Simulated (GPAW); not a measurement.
# Calculated records

```
MgO (honeycomb monolayer): G0W0 with GPAW, start to end
1.0
     3.29918    0.00000    0.00000
    -1.64959    2.85717    0.00000
     0.00000    0.00000   11.40000
Mg O
1 1
Direct
  0.33333 0.66667 0.50003
  0.66667 0.33333 0.49996
# method: DFT, PBE, plane waves, PAW (and 1 further level or step)
# program: GPAW 26.7.0
# settings of one run: cutoff 700 eV, GPAW PAW setups 1.2.1 data release, 9×9×1 k-mesh
# cost: 5 runs, 5.5 min in all on 4 MPI ranks of Arm Neoverse V1, shared host (the runs of this entry)
# notes: Values taken over the cell’s volume include its vacuum. The start is a generated structure, not a measured one. Bands and cutoff are finite, so the gap is not at the basis limit. The miss can reach some tenths of an eV and take either sign; the mesh is an error of its own.
# PBE gap: 3.38 eV, indirect
# G0W0 gap on the mesh: 6.43 eV
# GW settings: 12×12×1 mesh, 81 bands, screening to 48 eV, full frequency, Hilbert transform
# known limits: not at the basis limit
```

[Paths, hosts, dates, memory and timing lines, banners, echoed tables and standing remarks are left out of the program output.]

[Logs are printed without paths, hosts, clocks, repeated set-up lines and the standing remarks that a program may print on its own settings, such as how far it seeks lower states.]

[Runs of the session that timed out or met a known fault of the program may be left out.]

[Hosts, paths, dates, database ids (printed as entryN), source tags and the programs' standing remarks are cut or masked in the printed files.]
